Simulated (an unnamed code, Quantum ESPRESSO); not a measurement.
# Computing U for Mn in MnI2 monolayer, part 2 of 3

Wanted: U for Mn in MnI2 monolayer without fitting to experiment, with its cost and its spread between recipes.

functionals named at each step; plane waves, U on orthogonalised atomic orbitals unless named otherwise, collinear spin, no spin–orbit coupling.

So far, computed U (eV): step 5 (PBE, q = 0 alone, QE, GBRV) 3.73.

## 8. Reference state for the response, fixed occupations (PBE, q-mesh 2×2×1, QE, GBRV)

Level of this step: PBE with U on Mn d by linear response, ortho-atomic projectors, GBRV potentials (Quantum ESPRESSO).

hp.x divides by the density of states at the Fermi energy when occupations are smeared, so a state with whole occupations is run again with fixed ones.

pw.in

```
&control
  calculation = 'scf'
  prefix = 'pw'
  outdir = './tmp/'
  pseudo_dir = './pseudo/'
  verbosity = 'low'
/
&system
  ibrav = 0
  nat = 3
  ntyp = 2
  ecutwfc = 45
  ecutrho = 360
  nbnd = 26
  occupations = 'fixed'
  tot_magnetization = 5
  nspin = 2
/
&electrons
  conv_thr = 7.5e-12
  electron_maxstep = 120
  mixing_beta = 0.3
  mixing_mode = 'plain'
  startingpot = 'file'
  startingwfc = 'file'
/
ATOMIC_SPECIES
  Mn 54.9380 Mn.upf
  I 126.9045 I.upf
CELL_PARAMETERS angstrom
  4.16000019 0.00000000 0.00000000
  -2.08000009 3.60266584 0.00000000
  0.00000000 0.00000000 18.41000000
ATOMIC_POSITIONS crystal
  Mn 0.00000000 0.00000000 0.50000000
  I 0.66666667 0.33333333 0.59261300
  I 0.33333333 0.66666667 0.40738700
K_POINTS automatic
  6 6 1 0 0 0
HUBBARD {ortho-atomic}
U Mn-3d 1e-08
```

On the command line:

```console
> OMP_NUM_THREADS=1 mpirun -n 4 pw.x -nk 4 -in pw.in > pw.out
```

Numbers of over 12 decimals in the logs are rounded to 6 here.

What it wrote:

```text
[banner, memory and clock lines left out]
Program PWSCF v.7.5 starts
[...]
unit-cell volume          =    1861.9487 (a.u.)^3
     number of atoms/cell      =            3
[...]
number of electrons       =        29.00 (up:  17.00, down:  12.00)
     number of Kohn-Sham states=           26
     kinetic-energy cutoff     =      45.0000  Ry
     charge density cutoff     =     360.0000  Ry
[...]
estimated scf accuracy    <          1.1E-12 Ry
     The total energy is the sum of the following terms:
     one-electron contribution =    -815.39485560 Ry
     hartree contribution      =     408.94594667 Ry
     xc contribution           =    -123.50456963 Ry
     ewald contribution        =     187.34377479 Ry
     Hubbard energy            =       0.00000000 Ry
     total magnetization       =     5.00 Bohr mag/cell
     absolute magnetization    =     5.00 Bohr mag/cell
     convergence has been achieved in   2 iterations
[key lines of the parts left out:]
!    total energy              =    -342.60970377 Ry
```

Numbers from this step:

* magnetization: 5 μB
* final state: ferromagnetic
* largest moment: 4.497 μB

## 9. PBE, q-mesh 2×2×1, QE, GBRV

A mesh of wavevectors stands for a supercell in which the shifted site is farther from its images. hp.x does this by perturbation theory on a saved ground state with a vanishing U.

hp.in

```
&inputhp
  prefix = 'pw'
  outdir = './tmp/'
  nq1 = 2, nq2 = 2, nq3 = 1
  conv_thr_chi = 1.0e-06
  iverbosity = 2
/
```

On the command line:

```console
> OMP_NUM_THREADS=1 mpirun -n 4 hp.x -nk 4 -in hp.in > hp.out
```

What it wrote:

```text
[banner, memory and clock lines left out]
Program HP v.7.5 starts
[...]
Calculation of Hubbard parameters using the HP code based on DFPT
[...]
Exchange-correlation= PBE
[...]
unit-cell volume          =     1861.9487 (a.u.)^3
     number of atoms/cell      =             3
[...]
Input Hubbard parameters (in eV):
[...]
The grid of q-points ( 2, 2, 1)  (  2 q-points ) :
[...]
Calculation for q #   1 = (   0.0000000   0.0000000   0.0000000 )
[...]
G cutoff =  563.5432  ( 214813 G-vectors)     FFT grid: ( 48, 48,216)
     G cutoff =  281.7716  (  75977 G-vectors)  smooth grid: ( 36, 36,150)
[...]
Atomic wfc used for the projector on the Hubbard manifold are orthogonalized
[...]
atom #  1   q point #   1   iter #   1
      chi:   1  -0.1570422645
[...]
atom #  1   q point #   1   iter #   2
      chi:   1  -0.0701227564   residue:    0.0869195081
[...]
atom #  1   q point #   1   iter #   3
      chi:   1  -0.0955698234   residue:    0.0254470670
[...]
chi:   1  -0.0990051310   residue:    0.0034353076
[...]
CONVERGENCE HAS BEEN REACHED
[...]
Calculation for q #   2 = (   0.0000000  -0.5773503   0.0000000 )
[...]
unit-cell volume          =    1861.9487 (a.u.)^3
     number of atoms/cell      =            3
[...]
number of electrons       =        29.00 (up:  17.00, down:  12.00)
     number of Kohn-Sham states=           26
     kinetic-energy cutoff     =      45.0000  Ry
     charge density cutoff     =     360.0000  Ry
     Exchange-correlation= PBE
[...]
Hubbard projectors: ortho-atomic
     Hubbard parameters of DFT+U (Dudarev formulation) in eV:
[...]
atomic species   magnetization
[...]
12 Sym. Ops., with inversion, found
[...]
number of k points=    26
[...]
Number of occupied Hubbard levels =    5.3741
     Atomic wfc used for Hubbard projectors are orthogonalized
[...]
G cutoff =  563.5432  ( 214813 G-vectors)     FFT grid: ( 48, 48,216)
     G cutoff =  281.7716  (  75977 G-vectors)  smooth grid: ( 36, 36,150)
[...]
Atomic wfc used for the projector on the Hubbard manifold are orthogonalized
[...]
chi:   1  -0.1630013436
[...]
atom #  1   q point #   2   iter #  10
      chi:   1  -0.0985446254   residue:    0.0000045425
[...]
atom #  1   q point #   2   iter #  11
      chi:   1  -0.0985441235   residue:    0.0000005020
[...]
CONVERGENCE HAS BEEN REACHED
[...]
q #   1 =  0.000000000   0.000000000   0.000000000
[...]
q #   2 =  0.000000000  -0.577350270   0.000000000
[...]
Post-processing calculation of Hubbard parameters ...
[...]
```

Bare and screened response, and U:

| site | electrons | χ₀ (1/eV) | χ (1/eV) | U (eV) |
| --- | --- | --- | --- | --- |
| Mn (site 1 of hp.x) | 5.374 | -0.1615 | -0.09868 | 3.94 |

For Mn the on-site elements alone give 1/χ₀ − 1/χ = 3.94 eV, and the program reports 3.94 eV from the full matrices.

Hubbard_parameters.dat:

```text
=-------------------------------------------------------------------------------=

                                 Hubbard U parameters:

       site n.  type  label  spin  new_type  new_label  manifold  Hubbard U (eV)
         1        1   Mn       1      1         Mn         3d       3.9404

  =-------------------------------------------------------------------------------=

          chi0 matrix :
   -0.161512    0.001490    0.001490    0.001490

    0.001490   -0.161512    0.001490    0.001490

    0.001490    0.001490   -0.161512    0.001490

    0.001490    0.001490    0.001490   -0.161512

          chi matrix :
   -0.098683   -0.000139   -0.000139   -0.000139

   -0.000139   -0.098683   -0.000139   -0.000139

   -0.000139   -0.000139   -0.098683   -0.000139

   -0.000139   -0.000139   -0.000139   -0.098683

        chi0^{-1} matrix :
   -6.193117   -0.058198   -0.058198   -0.058198

   -0.058198   -6.193117   -0.058198   -0.058198

   -0.058198   -0.058198   -6.193117   -0.058198

   -0.058198   -0.058198   -0.058198   -6.193117

        chi^{-1} matrix :
  -10.133501    0.014238    0.014238    0.014238

    0.014238  -10.133501    0.014238    0.014238

    0.014238    0.014238  -10.133501    0.014238

    0.014238    0.014238    0.014238  -10.133501

         Hubbard matrix :
    3.940383   -0.072436   -0.072436   -0.072436

   -0.072436    3.940383   -0.072436   -0.072436

   -0.072436   -0.072436    3.940383   -0.072436

   -0.072436   -0.072436   -0.072436    3.940383
```

U on Mn is 3.94 eV here against 3.73 eV (+6 %) in the run that differs in the way the response is sampled and in its k-mesh (PBE, q = 0 alone, QE, GBRV).

The response is measured on a state that is ferromagnetic, 4.5 μB.

## 10. SCF at the computed U (PBE+U (3.94 eV, computed), QE, GBRV)

A last run at the computed value shows what it does to the state.

pw.in: that of step 8 with these lines changed.

```diff
@@ -14,8 +14,10 @@
   nbnd = 26
-  occupations = 'fixed'
-  tot_magnetization = 5
+  occupations = 'smearing'
+  smearing = 'fd'
+  degauss = 0.00367493
   nspin = 2
+  starting_magnetization(1) = 0.3400
 /
 &electrons
-  conv_thr = 7.5e-12
+  conv_thr = 7.5e-09
   electron_maxstep = 120
@@ -23,4 +25,2 @@
   mixing_mode = 'plain'
-  startingpot = 'file'
-  startingwfc = 'file'
 /
@@ -40,2 +40,2 @@
 HUBBARD {ortho-atomic}
-U Mn-3d 1e-08
+U Mn-3d 3.94
```

On the command line:

```console
> OMP_NUM_THREADS=1 mpirun -n 4 pw.x -nk 4 -in pw.in > pw.out
```

What it wrote:

```text
[banner, memory and clock lines left out]
Program PWSCF v.7.5 starts
[...]
unit-cell volume          =    1861.9487 (a.u.)^3
     number of atoms/cell      =            3
[...]
number of electrons       =        29.00
     number of Kohn-Sham states=           26
     kinetic-energy cutoff     =      45.0000  Ry
     charge density cutoff     =     360.0000  Ry
[...]
The total energy is F=E-TS. E is the sum of the following terms:
     one-electron contribution =    -814.73180585 Ry
     hartree contribution      =     408.30588753 Ry
     xc contribution           =    -123.51891068 Ry
     ewald contribution        =     187.34377479 Ry
     Hubbard energy            =       0.03364921 Ry
     total magnetization       =     5.00 Bohr mag/cell
     absolute magnetization    =     5.00 Bohr mag/cell
     convergence has been achieved in  11 iterations
[key lines of the parts left out:]
!    total energy              =    -342.56740500 Ry
the Fermi energy is    -0.9581 ev
```

Read from the output:

```
magnetization  : 5 μB
final state    : ferromagnetic
largest moment : 4.658 μB
```

## 11. PBE, q-mesh 2×2×1, QE, PseudoDojo

Another set of potentials brings other atomic orbitals, on which U is defined. hp.x does this by perturbation theory on a saved ground state with a vanishing U. Its pw.x runs are not shown.

The potential files are PseudoDojo's for PBE; pw.x takes the functional from them.

hp.in is that of step 9.

On the command line:

```console
> OMP_NUM_THREADS=1 mpirun -n 4 hp.x -nk 4 -in hp.in > hp.out
```

What it wrote:

```text
[banner, memory and clock lines left out]
Program HP v.7.5 starts
[...]
Calculation of Hubbard parameters using the HP code based on DFPT
[...]
Exchange-correlation= PBE
[...]
unit-cell volume          =     1861.9487 (a.u.)^3
     number of atoms/cell      =             3
[...]
Input Hubbard parameters (in eV):
[...]
The grid of q-points ( 2, 2, 1)  (  2 q-points ) :
[...]
chi:   1  -0.1601416091
[...]
atom #  1   q point #   2   iter #  10
      chi:   1  -0.1017394648   residue:    0.0000081842
[...]
atom #  1   q point #   2   iter #  11
      chi:   1  -0.1017394851   residue:    0.0000000203
[...]
CONVERGENCE HAS BEEN REACHED
[...]
q #   1 =  0.000000000   0.000000000   0.000000000
[...]
q #   2 =  0.000000000  -0.577350270   0.000000000
[...]
Post-processing calculation of Hubbard parameters ...
[...]
```

Bare and screened response, and U:

| site | electrons | χ₀ (1/eV) | χ (1/eV) | U (eV) |
| --- | --- | --- | --- | --- |
| Mn (site 1 of hp.x) | 5.381 | -0.1587 | -0.1019 | 3.51 |

For Mn the on-site elements alone give 1/χ₀ − 1/χ = 3.52 eV, and the program reports 3.51 eV from the full matrices.

Hubbard_parameters.dat:

```text
=-------------------------------------------------------------------------------=

                                 Hubbard U parameters:

       site n.  type  label  spin  new_type  new_label  manifold  Hubbard U (eV)
         1        1   Mn       1      1         Mn         3d       3.5139

  =-------------------------------------------------------------------------------=

          chi0 matrix :
   -0.158715    0.001427    0.001427    0.001427

    0.001427   -0.158715    0.001427    0.001427

    0.001427    0.001427   -0.158715    0.001427

    0.001427    0.001427    0.001427   -0.158715

          chi matrix :
   -0.101874   -0.000135   -0.000135   -0.000135

   -0.000135   -0.101874   -0.000135   -0.000135

   -0.000135   -0.000135   -0.101874   -0.000135

   -0.000135   -0.000135   -0.000135   -0.101874

        chi0^{-1} matrix :
   -6.302161   -0.057688   -0.057688   -0.057688

   -0.057688   -6.302161   -0.057688   -0.057688

   -0.057688   -0.057688   -6.302161   -0.057688

   -0.057688   -0.057688   -0.057688   -6.302161

        chi^{-1} matrix :
   -9.816053    0.012972    0.012972    0.012972

    0.012972   -9.816053    0.012972    0.012972

    0.012972    0.012972   -9.816053    0.012972

    0.012972    0.012972    0.012972   -9.816053

         Hubbard matrix :
    3.513892   -0.070660   -0.070660   -0.070660

   -0.070660    3.513892   -0.070660   -0.070660

   -0.070660   -0.070660    3.513892   -0.070660

   -0.070660   -0.070660   -0.070660    3.513892
```

U on Mn is 3.51 eV here against 3.94 eV (-11 %) in the run that differs in the potentials alone (PBE, q-mesh 2×2×1, QE, GBRV). The cutoffs differ too.

The response is measured on a state that is ferromagnetic, 4.5 μB.

## 12. SCF at the computed U (PBE+U (3.51 eV, computed), QE, PseudoDojo)

A last run at the computed value shows what it does to the state.

pw.in: that of step 10 with these lines changed.

```diff
@@ -11,4 +11,4 @@
   ntyp = 2
-  ecutwfc = 45
-  ecutrho = 360
+  ecutwfc = 84.0001
+  ecutrho = 336
   nbnd = 26
@@ -40,2 +40,2 @@
 HUBBARD {ortho-atomic}
-U Mn-3d 3.94
+U Mn-3d 3.51
```

On the command line:

```console
> OMP_NUM_THREADS=1 mpirun -n 4 pw.x -nk 4 -in pw.in > pw.out
```

What it wrote:

```text
Program PWSCF v.7.5 starts
[...]
Message from routine set_cutoff:
     ecutrho < 4*ecutwfc, are you sure?
[...]
unit-cell volume          =    1861.9487 (a.u.)^3
     number of atoms/cell      =            3
[...]
number of electrons       =        29.00
     number of Kohn-Sham states=           26
     kinetic-energy cutoff     =      84.0001  Ry
     charge density cutoff     =     336.0000  Ry
[...]
total energy              =    -269.65480484 Ry
     estimated scf accuracy    <       0.00025467 Ry
     total magnetization       =     5.00 Bohr mag/cell
     absolute magnetization    =     5.00 Bohr mag/cell
     iteration #  6     ecut=    84.00 Ry     beta= 0.30
[...]
total energy              =    -269.65483231 Ry
     estimated scf accuracy    <       0.00001689 Ry
     total magnetization       =     5.00 Bohr mag/cell
     absolute magnetization    =     5.00 Bohr mag/cell
     iteration #  7     ecut=    84.00 Ry     beta= 0.30
```

The run was stopped unfinished when the time set aside for it ran out, so what it printed is not taken as a result.

## 13. PBE, q-mesh 2×2×1, PseudoDojo in the unnamed code

The unnamed code repeats the response with the same kind of projectors, on PseudoDojo potentials.

input.yaml

```yaml
crystal:
  lattice:
    - [4.160000185, 0.0, 0.0]
    - [-2.080000092, 3.60266584, 0.0]
    - [0.0, 0.0, 18.41]
  atoms:
    - { symbol: Mn, position: [0.0, 0.0, 0.5], spin: 5.1 }
    - { symbol: I, position: [0.666666667, 0.333333333, 0.592613] }
    - { symbol: I, position: [0.333333333, 0.666666667, 0.407387] }
magnetization:
  spin_polarized: true
kpoints:
  mp_grid: { grid: [6, 6, 1] }
hamiltonian:
  xc: pbe
  hubbard:
    sites: [{ species: Mn, l: d, u_eff: linear-response }]
    projectors: ortho-atomic
    lr: { qmesh: [2, 2, 1] }
  pseudopotentials: { kind: nc, accuracy: standard }
scf:
  occupations: { method: fermi_dirac, width: 0.05 }
output:
  eigenvalues: true
basis:
  ecutwfc: 1142.88
```

On the command line:

```console
> dft run input.yaml --threads 4 --pin off --max-ram 8192MiB --backend cpu --events-out ev --progress --plain --runs-dir out
```

What it wrote:

```text
Warning: basis.ecutwfc = 1142.88 eV is below the records' recommended 1306.14654 eV, and the density's cutoff is lower with it unless basis.ecutrho_ratio is high enough to keep the records' density cutoff: compare with a run at a higher cutoff
Engine: dft, aarch64-unknown-linux-gnu
Pseudopotentials: kind: nc
[...]
k-point 1 ↑: bands = [... 11 lower, -5.2912, -3.4614, -3.1249, -2.8397, -2.8193, -2.1199, 1.9216, 2.9581, ... 3 higher]
  k-point 2 ↑: bands = [... 11 lower, -5.4974, -4.7061, -3.8038, -3.3922, -2.7152, -2.2479, 1.3536, 2.9944, ... 3 higher]
  k-point 6 ↓: bands = [... 11 lower, -3.4773, 1.2639, 1.4127, 1.4127, 1.5315, 1.5315, 2.7259, 4.3552, ... 3 higher]
Occupation matrices written to <dir>
[key lines of the parts left out:]
SCF converged after 11 iterations
Magnetization: 5.0000 μB (17.0000 up, 12.0000 down)
Free energy (F): -3668.888297 eV
Fermi energy:    -0.682150 eV
```

Run time: 72 s. Hardware: 4 threads; peak memory 2.2 GiB.

Bare and screened response, and U:

| site | electrons | χ₀ (1/eV) | χ (1/eV) | U (eV) |
| --- | --- | --- | --- | --- |
| Mn1 | 5.381 | -0.1592 | -0.1020 | 3.52 |

For Mn1 the on-site elements alone give 1/χ₀ − 1/χ = 3.52 eV, the inverses of the full matrices 3.52 eV, and the program reports 3.52 eV. The state, moments and gap printed next belong to the closing SCF at this U.

Read from the output:

```
magnetization  : 5 μB
final state    : ferromagnetic
largest moment : 4.647 μB
```

U on Mn is 3.52 eV here against 3.51 eV (+0.1 %) in the run that differs in the program alone (PBE, q-mesh 2×2×1, QE, PseudoDojo). Only one of the two values carries the program's interpolation, which is part of the difference.

## 14. PBE, q-mesh 2×2×1, atomic projectors, QE, GBRV

The orbitals on which electrons are counted define U, so another set of projectors gives another number. hp.x does this by perturbation theory on a saved ground state with a vanishing U. Its pw.x runs are not shown.

The potential files are GBRV's for PBE; pw.x takes the functional from them.

hp.in is that of step 11.

On the command line:

```console
> OMP_NUM_THREADS=1 mpirun -n 4 hp.x -nk 4 -in hp.in > hp.out
```

What it wrote:

```text
[banner, memory and clock lines left out]
Program HP v.7.5 starts
[...]
Calculation of Hubbard parameters using the HP code based on DFPT
[...]
Exchange-correlation= PBE
[...]
unit-cell volume          =     1861.9487 (a.u.)^3
     number of atoms/cell      =             3
[...]
Input Hubbard parameters (in eV):
[...]
The grid of q-points ( 2, 2, 1)  (  2 q-points ) :
[...]
chi:   1  -0.2117917416
[...]
atom #  1   q point #   2   iter #  10
      chi:   1  -0.1303273392   residue:    0.0000060832
[...]
atom #  1   q point #   2   iter #  11
      chi:   1  -0.1303269650   residue:    0.0000003742
[...]
CONVERGENCE HAS BEEN REACHED
[...]
q #   1 =  0.000000000   0.000000000   0.000000000
[...]
q #   2 =  0.000000000  -0.577350270   0.000000000
[...]
Post-processing calculation of Hubbard parameters ...
[...]
```

Bare and screened response, and U:

| site | electrons | χ₀ (1/eV) | χ (1/eV) | U (eV) |
| --- | --- | --- | --- | --- |
| Mn (site 1 of hp.x) | 5.541 | -0.2096 | -0.1303 | 2.90 |

For Mn the on-site elements alone give 1/χ₀ − 1/χ = 2.90 eV, and the program reports 2.90 eV from the full matrices.

Hubbard_parameters.dat:

```text
=-------------------------------------------------------------------------------=

                                 Hubbard U parameters:

       site n.  type  label  spin  new_type  new_label  manifold  Hubbard U (eV)
         1        1   Mn       1      1         Mn         3d       2.9003

  =-------------------------------------------------------------------------------=

          chi0 matrix :
   -0.209552    0.002240    0.002240    0.002240

    0.002240   -0.209552    0.002240    0.002240

    0.002240    0.002240   -0.209552    0.002240

    0.002240    0.002240    0.002240   -0.209552

          chi matrix :
   -0.130310    0.000017    0.000017    0.000017

    0.000017   -0.130310    0.000017    0.000017

    0.000017    0.000017   -0.130310    0.000017

    0.000017    0.000017    0.000017   -0.130310

        chi0^{-1} matrix :
   -4.773762   -0.052143   -0.052143   -0.052143

   -0.052143   -4.773762   -0.052143   -0.052143

   -0.052143   -0.052143   -4.773762   -0.052143

   -0.052143   -0.052143   -0.052143   -4.773762

        chi^{-1} matrix :
   -7.674024   -0.001014   -0.001014   -0.001014

   -0.001014   -7.674024   -0.001014   -0.001014

   -0.001014   -0.001014   -7.674024   -0.001014

   -0.001014   -0.001014   -0.001014   -7.674024

         Hubbard matrix :
    2.900261   -0.051129   -0.051129   -0.051129

   -0.051129    2.900261   -0.051129   -0.051129

   -0.051129   -0.051129    2.900261   -0.051129

   -0.051129   -0.051129   -0.051129    2.900261
```

U on Mn is 2.90 eV here against 3.94 eV (-26 %) in the run that differs in the projectors alone (PBE, q-mesh 2×2×1, QE, GBRV).

The response is measured on a state that is ferromagnetic, 4.5 μB.

[end of part 2 of 3]

[Logs and program files are shortened in this print: banners, set-up blocks, solver, clock and traceback lines can be left out without a mark of their own.]

[Logs are printed without paths, hosts, clocks, repeated set-up lines and the standing remarks that a program may print on its own settings, such as how far it seeks lower states.]

[Hosts, paths, dates, database ids (printed as entryN), source tags and the programs' standing remarks are cut or masked in the printed files.]

[Where a cell is said to come from a database of computed structures, the database is the Materials Project.]
